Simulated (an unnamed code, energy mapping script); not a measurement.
# NaTiS2 in the alpha-NaFeO2 structure: exchange couplings from total energies

Wanted: the magnetic order of NaTiS2 in the alpha-NaFeO2 structure, its couplings and an estimate of its ordering temperature, by PBEsol.

Main program and level: unnamed code; PBEsol; plane waves, collinear spin, no spin–orbit coupling.

Most raw output is cut from this account.

### 1. The starting structure

It takes space group R-3m (No. 166, trigonal). Conventional cell: a = 3.651 Å, b = 3.651 Å, c = 19.384 Å, α = 90.00°, β = 90.00°, γ = 120.00°. Nearest to Na lie 6 S at 2.80 Å. Ti has 6 S at 2.52 Å nearest. Nearest to S lie 3 Ti at 2.52 Å and 3 Na at 2.80 Å. alpha-NaFeO2 prototype, lattice guessed from radii. Farther neighbours and most contacts between anions are not listed.

Structure file:

```cif
data_structure
_symmetry_space_group_name_H-M 'R-3m:H'
_symmetry_Int_Tables_number 166
_cell_length_a 3.6512
_cell_length_b 3.6512
_cell_length_c 19.3843
_cell_angle_alpha 90.000
_cell_angle_beta 90.000
_cell_angle_gamma 120.000
_cell_volume 223.80
loop_
_atom_site_label
_atom_site_type_symbol
_atom_site_symmetry_multiplicity
_atom_site_Wyckoff_symbol
_atom_site_fract_x
_atom_site_fract_y
_atom_site_fract_z
_atom_site_occupancy
Na1 Na 3 a 0.00000 0.00000 0.00000 1
Ti1 Ti 3 b 0.66667 0.33333 0.83333 1
S1 S 6 c 0.33333 0.66667 0.90500 1
```

This cell was built for the study (alpha-NaFeO2 prototype, lattice guessed from radii), not taken from an experiment; the compound need not form in this structure.

The cell was relaxed beforehand in the unnamed code under PBE with U = 3 eV on Ti d, ortho-atomic projectors, D3(BJ) dispersion, from parallel moments.

A plain semilocal functional is the cheapest rung. It tends to spread open shells too far.

### 2. Parallel start in cell A (8 atoms)

The parallel order is the zero of energy for this cell and mesh.

File input.yaml:

```yaml
crystal:
  lattice:
    - [-3.651242108, 0.0, 0.0]
    - [0.0, 6.324136842, 0.0]
    - [1.825621054, -1.054022807, -6.461433199]
  atoms:
    - { symbol: Na, position: [0.0, 0.0, 0.0] }
    - { symbol: Na, position: [0.5, 0.5, 0.0] }
    - { symbol: Ti, position: [0.25, 0.75, 0.5], spin: 1.0 }
    - { symbol: Ti, position: [0.75, 0.25, 0.5], spin: 1.0 }
    - { symbol: S, position: [0.642500726, 0.880833576, 0.285001453] }
    - { symbol: S, position: [0.142500726, 0.380833575, 0.285001453] }
    - { symbol: S, position: [0.857499274, 0.619166424, 0.714998547] }
    - { symbol: S, position: [0.357499274, 0.119166424, 0.714998547] }
magnetization:
  spin_polarized: true
kpoints:
  mp_grid: { grid: [7, 4, 7] }
hamiltonian:
  xc: pbesol
scf:
  occupations: { method: fermi_dirac, width: 0.05 }
output:
  eigenvalues: true
```

Launch:

```bash
$ dft run input.yaml --threads 4 --pin off --max-ram 8192MiB --backend cpu --events-out ev --progress --plain --runs-dir out
```

It took 18 s on 4 threads of Arm Neoverse V1, shared host; peak memory 0.83 GiB.

Spin moment in the sphere by atom:

| atom | spin moment in the sphere (μB) |
| --- | --- |
| Na1 | 0.000 |
| Na2 | 0.000 |
| Ti3 | 0.656 |
| Ti4 | 0.656 |
| S5 | -0.010 |
| S6 | -0.010 |
| S7 | -0.010 |
| S8 | -0.010 |

The run ends ferromagnetic.

### 3. Compensated +− start in cell A (8 atoms)

This order reverses 2 of the 6 neighbours at 6.80 Å, counted for an average magnetic atom.

Changes to input.yaml since step 2:

```diff
@@ -9,3 +9,3 @@
     - { symbol: Ti, position: [0.25, 0.75, 0.5], spin: 1.0 }
-    - { symbol: Ti, position: [0.75, 0.25, 0.5], spin: 1.0 }
+    - { symbol: Ti, position: [0.75, 0.25, 0.5], spin: -1.0 }
     - { symbol: S, position: [0.642500726, 0.880833576, 0.285001453] }
```

Elapsed: 35 s, on 4 threads; peak memory 0.85 GiB; 2.3 min of CPU time.

Spin moment in the sphere by atom:

| atom | spin moment in the sphere (μB) |
| --- | --- |
| Na1 | 0.000 |
| Na2 | 0.000 |
| Ti3 | 0.656 |
| Ti4 | 0.656 |
| S5 | -0.010 |
| S6 | -0.010 |
| S7 | -0.010 |
| S8 | -0.010 |

The run ends ferromagnetic, not as typed: a moment turned or collapsed in the SCF or in the program's search for a lower state.

### 4. Order 3: parallel, cell B of 12 atoms

The parallel order again, as the reference for this cell.

File input.yaml:

```yaml
crystal:
  lattice:
    - [1.825621054, -3.162068421, 0.0]
    - [-1.825621054, -1.054022807, -6.461433199]
    - [7.302484216, 6.324136842, 0.0]
  atoms:
    - { symbol: Na, position: [0.0, 0.0, 0.0] }
    - { symbol: Na, position: [0.666666667, 0.0, 0.333333333] }
    - { symbol: Na, position: [0.333333333, 0.0, 0.666666667] }
    - { symbol: Ti, position: [0.833333333, 0.5, 0.666666667], spin: 1.0 }
    - { symbol: Ti, position: [0.5, 0.5, 0.0], spin: 1.0 }
    - { symbol: Ti, position: [0.166666667, 0.5, 0.333333333], spin: 1.0 }
    - { symbol: S, position: [0.920555717, 0.285001453, 0.841111434] }
    - { symbol: S, position: [0.587222384, 0.285001453, 0.174444767] }
    - { symbol: S, position: [0.25388905, 0.285001453, 0.507778101] }
    - { symbol: S, position: [0.74611095, 0.714998547, 0.492221899] }
    - { symbol: S, position: [0.412777616, 0.714998547, 0.825555233] }
    - { symbol: S, position: [0.079444283, 0.714998547, 0.158888566] }
magnetization:
  spin_polarized: true
kpoints:
  mp_grid: { grid: [7, 4, 7] }
hamiltonian:
  xc: pbesol
scf:
  occupations: { method: fermi_dirac, width: 0.05 }
output:
  eigenvalues: true
```

Wall time 45 s (4 threads); peak memory 1.5 GiB.

The run ends ferromagnetic. For each magnetic atom its energy differs from the parallel run of the first cell by -0.77 meV, an error that one common reference would have brought in.

### 5. Uncompensated ++− start in cell B (12 atoms)

This order reverses 2.67 of the 6 neighbours at 6.80 Å, counted for an average magnetic atom.

Changes to input.yaml since step 4:

```diff
@@ -11,3 +11,3 @@
     - { symbol: Ti, position: [0.5, 0.5, 0.0], spin: 1.0 }
-    - { symbol: Ti, position: [0.166666667, 0.5, 0.333333333], spin: 1.0 }
+    - { symbol: Ti, position: [0.166666667, 0.5, 0.333333333], spin: -1.0 }
     - { symbol: S, position: [0.920555717, 0.285001453, 0.841111434] }
```

Run time: 61 s. Hardware: 4 threads; peak memory 1.5 GiB.

The run ends ferromagnetic, not as typed: a moment turned or collapsed in the SCF or in the program's search for a lower state.

### 6. Order 5: parallel, cell C of 8 atoms

File input.yaml:

```yaml
crystal:
  lattice:
    - [1.825621054, -3.162068421, 0.0]
    - [3.651242108, 0.0, 0.0]
    - [1.825621054, -1.054022807, 12.922866398]
  atoms:
    - { symbol: Na, position: [0.0, 0.0, 0.0] }
    - { symbol: Na, position: [0.5, 0.5, 0.5] }
    - { symbol: Ti, position: [0.75, 0.75, 0.75], spin: 1.0 }
    - { symbol: Ti, position: [0.25, 0.25, 0.25], spin: 1.0 }
    - { symbol: S, position: [0.880833576, 0.880833576, 0.357499274] }
    - { symbol: S, position: [0.380833575, 0.380833575, 0.857499274] }
    - { symbol: S, position: [0.619166424, 0.619166424, 0.142500726] }
    - { symbol: S, position: [0.119166424, 0.119166424, 0.642500727] }
magnetization:
  spin_polarized: true
kpoints:
  mp_grid: { grid: [8, 8, 8] }
hamiltonian:
  xc: pbesol
scf:
  occupations: { method: fermi_dirac, width: 0.05 }
output:
  eigenvalues: true
```

Elapsed: 20 s, on 4 threads; peak memory 0.86 GiB.

The run ends ferromagnetic. For each magnetic atom its energy differs from the parallel run of the first cell by -0.20 meV, an error that one common reference would have brought in.

### 7. Compensated +− start in cell C (8 atoms)

This order reverses 6 of the 6 neighbours at 6.80 Å, counted for an average magnetic atom.

Changes to input.yaml since step 6:

```diff
@@ -9,3 +9,3 @@
     - { symbol: Ti, position: [0.75, 0.75, 0.75], spin: 1.0 }
-    - { symbol: Ti, position: [0.25, 0.25, 0.25], spin: 1.0 }
+    - { symbol: Ti, position: [0.25, 0.25, 0.25], spin: -1.0 }
     - { symbol: S, position: [0.880833576, 0.880833576, 0.357499274] }
```

It took 18 s on 4 threads; peak memory 0.88 GiB.

The run ends antiferromagnetic, 0.65 meV a magnetic atom above the parallel order of its cell (energies taken at zero occupation width, not the printed F).

### 8. Parallel start in cell D (8 atoms)

A new cell needs its own zero of energy.

This run holds the same structure in another cell (b 3.651 → 6.324 Å, c 13.094 → 6.797 Å, α 82.0 → 108.1°, β 82.0 → 90.0°, γ 60.0 → 90.0°).

File input.yaml:

```yaml
crystal:
  lattice:
    - [-1.825621054, 3.162068421, 0.0]
    - [-5.476863162, -3.162068421, 0.0]
    - [1.825621054, 1.054022807, 6.461433199]
  atoms:
    - { symbol: Na, position: [0.5, 0.5, 0.0] }
    - { symbol: Na, position: [0.0, 0.0, 0.0] }
    - { symbol: Ti, position: [0.5, 0.0, 0.5], spin: 1.0 }
    - { symbol: Ti, position: [0.0, 0.5, 0.5], spin: 1.0 }
    - { symbol: S, position: [0.5, 0.738332849, 0.714998547] }
    - { symbol: S, position: [0.0, 0.238332849, 0.714998547] }
    - { symbol: S, position: [0.5, 0.261667151, 0.285001453] }
    - { symbol: S, position: [0.0, 0.761667151, 0.285001453] }
magnetization:
  spin_polarized: true
kpoints:
  mp_grid: { grid: [7, 5, 4] }
hamiltonian:
  xc: pbesol
scf:
  occupations: { method: fermi_dirac, width: 0.05 }
output:
  eigenvalues: true
```

The job ended after 13 s (4 threads; peak memory 0.73 GiB; 51 s of CPU time).

The run ends ferromagnetic. For each magnetic atom its energy differs from the parallel run of the first cell by -0.72 meV, an error that one common reference would have brought in.

### 9. Compensated +− start in cell D (8 atoms)

This order reverses 4 of the 6 neighbours at 6.80 Å, counted for an average magnetic atom.

Changes to input.yaml since step 8:

```diff
@@ -9,3 +9,3 @@
     - { symbol: Ti, position: [0.5, 0.0, 0.5], spin: 1.0 }
-    - { symbol: Ti, position: [0.0, 0.5, 0.5], spin: 1.0 }
+    - { symbol: Ti, position: [0.0, 0.5, 0.5], spin: -1.0 }
     - { symbol: S, position: [0.5, 0.738332849, 0.714998547] }
```

Wall time 27 s (4 threads); peak memory 0.74 GiB.

The run ends ferromagnetic, not as typed: a moment turned or collapsed in the SCF or in the program's search for a lower state.

### 10. Parallel start in cell E (12 atoms)

File input.yaml:

```yaml
crystal:
  lattice:
    - [-5.476863162, -3.162068421, 0.0]
    - [-5.476863162, 3.162068421, 0.0]
    - [-1.825621054, -1.054022807, -6.461433199]
  atoms:
    - { symbol: Na, position: [0.666666667, 0.666666667, 0.0] }
    - { symbol: Na, position: [0.333333333, 0.333333333, 0.0] }
    - { symbol: Na, position: [0.0, 0.0, 0.0] }
    - { symbol: Ti, position: [0.166666667, 0.666666667, 0.5], spin: 1.0 }
    - { symbol: Ti, position: [0.833333333, 0.333333333, 0.5], spin: 1.0 }
    - { symbol: Ti, position: [0.5, 0.0, 0.5], spin: 1.0 }
    - { symbol: S, position: [0.904999516, 0.666666667, 0.285001453] }
    - { symbol: S, position: [0.571666182, 0.333333333, 0.285001453] }
    - { symbol: S, position: [0.238332849, 0.0, 0.285001453] }
    - { symbol: S, position: [0.428333818, 0.666666667, 0.714998547] }
    - { symbol: S, position: [0.095000484, 0.333333333, 0.714998547] }
    - { symbol: S, position: [0.761667151, 0.0, 0.714998547] }
magnetization:
  spin_polarized: true
kpoints:
  mp_grid: { grid: [5, 5, 4] }
hamiltonian:
  xc: pbesol
scf:
  occupations: { method: fermi_dirac, width: 0.05 }
output:
  eigenvalues: true
```

The job ended after 25 s (4 threads; peak memory 1.1 GiB).

The run ends ferromagnetic. For each magnetic atom its energy differs from the parallel run of the first cell by -0.23 meV, an error that one common reference would have brought in.

### 11. Run 10 (uncompensated ++−; cell E, 12 atoms)

Changes to input.yaml since step 10:

```diff
@@ -11,3 +11,3 @@
     - { symbol: Ti, position: [0.833333333, 0.333333333, 0.5], spin: 1.0 }
-    - { symbol: Ti, position: [0.5, 0.0, 0.5], spin: 1.0 }
+    - { symbol: Ti, position: [0.5, 0.0, 0.5], spin: -1.0 }
     - { symbol: S, position: [0.904999516, 0.666666667, 0.285001453] }
```

Run time: 32 s. Hardware: 4 threads; peak memory 1.1 GiB.

The run ends ferromagnetic, not as typed: a moment turned or collapsed in the SCF or in the program's search for a lower state.

### 12. From energies to couplings

Each energy difference is a sum of couplings weighted by the pairs that the order reverses. A few near shells are fitted to the differences by least squares. Energies are those extrapolated to zero occupation width, not the free energies F.

The orders side by side; each is measured from the parallel order in the same cell and on the same mesh:

```
                                                   order  atoms  energy (meV a magnetic atom)  moments (μB)  moments kept as typed  opposed neighbours at 6.80 Å
                                      parallel in cell A      8                          0.00          0.66                    yes                             0
   compensated +− in cell A (typed; ended ferromagnetic)      8                          0.00          0.66                     no                             2
                                      parallel in cell B     12                          0.00          0.66                    yes                             0
uncompensated ++− in cell B (typed; ended ferromagnetic)     12                          0.00          0.66                     no                          2.67
                                      parallel in cell C      8                          0.00          0.65                    yes                             0
                                compensated +− in cell C      8                          0.65          0.63                    yes                             6
                                      parallel in cell D      8                          0.00          0.66                    yes                             0
   compensated +− in cell D (typed; ended ferromagnetic)      8                          0.00          0.66                     no                             4
                                      parallel in cell E     12                          0.00          0.67                    yes                             0
uncompensated ++− in cell E (typed; ended ferromagnetic)     12                          0.00          0.67                     no                          2.67
```

Fitted to E = −Σ J e·e over ordered pairs of unit vectors (J > 0 favours parallel moments):

```csv
pair,distance (Å),neighbours,J (meV)
Ti–Ti,6.80,6,0.0546
```

These orders cannot tell some unfitted shells from fitted ones: the value at 6.80 Å holds J(6.80) + J(7.72) + 2 J(8.54); other unfitted shells add to the values wholly or in part. No temperature is drawn.

Limits of this fit: the pairs at 3.65 and 6.32 Å are left out of the fit, though near enough to matter; some orders lost their moments or signs, so no temperature is drawn from a model of fixed moments; one energy difference fixes this value, which holds the part of every shell that the order reverses; 4 of the orders did not finish or lost their signs.

### 13. What came out

| Item | Value |
| --- | --- |
| lowest order tried | parallel |
| largest fitted value (a combination of shells), Ti–Ti at 6.80 Å | 0.0546 meV |

What this shows: Of the orders tried, NaTiS2 in the alpha-NaFeO2 structure prefers parallel moments under PBEsol. The margin is only 0.65 meV a magnetic atom, within reach of the numerical errors of such runs. Orders that were not tried, spirals among them, may lie lower. The largest fitted value is 0.055 meV, at 6.80 Å. It is a combination of shells that these orders cannot split, so neither its size nor its sign can be laid on that pair alone. The orders also reverse pairs at 7.72, 8.54 and 9.98 Å, which are not fitted, so the fitted values hold their part too. No fitted order reverses the pairs at 9.66, 10.95 and 12.65 Å, so their coupling is unknown and is set to zero in the model. 1 energy difference fixes 1 coupling with none to spare, so the fit tests nothing. In the fitted orders moments change by up to 2.0 % against the parallel run of the same cell, so their size stays put. Orders that lost their signs are left out of the fit. The pairs at 3.65, 6.32 and 7.30 Å are nearer than the strongest fitted shell or at most 15 % farther, and these orders do not fix their coupling, so no ordering temperature is given. Every order is gapless on its mesh at this level. In a metal exchange reaches farther, and a short model of fixed moments is less apt; where the compound is in fact an insulator, these couplings come from a wrongly metallic state. With a near shell that the orders cannot separate, no temperature is given. Some orders lost their moments or signs, so a model of fixed moments fits this crystal badly and no temperature is given. The cell was built from a prototype and relaxed; a distortion that needs a larger cell, or another structure that the compound may prefer, is not captured.

[Logs and program files are shortened in this print: banners, set-up blocks, solver, clock and traceback lines can be left out without a mark of their own.]

[Logs are printed without paths, hosts, clocks, repeated set-up lines and the standing remarks that a program may print on its own settings, such as how far it seeks lower states.]

[Hosts, paths, dates, database ids (printed as entryN), source tags and the programs' standing remarks are cut or masked in the printed files.]

[Where a cell is said to come from a database of computed structures, the database is the Materials Project.]
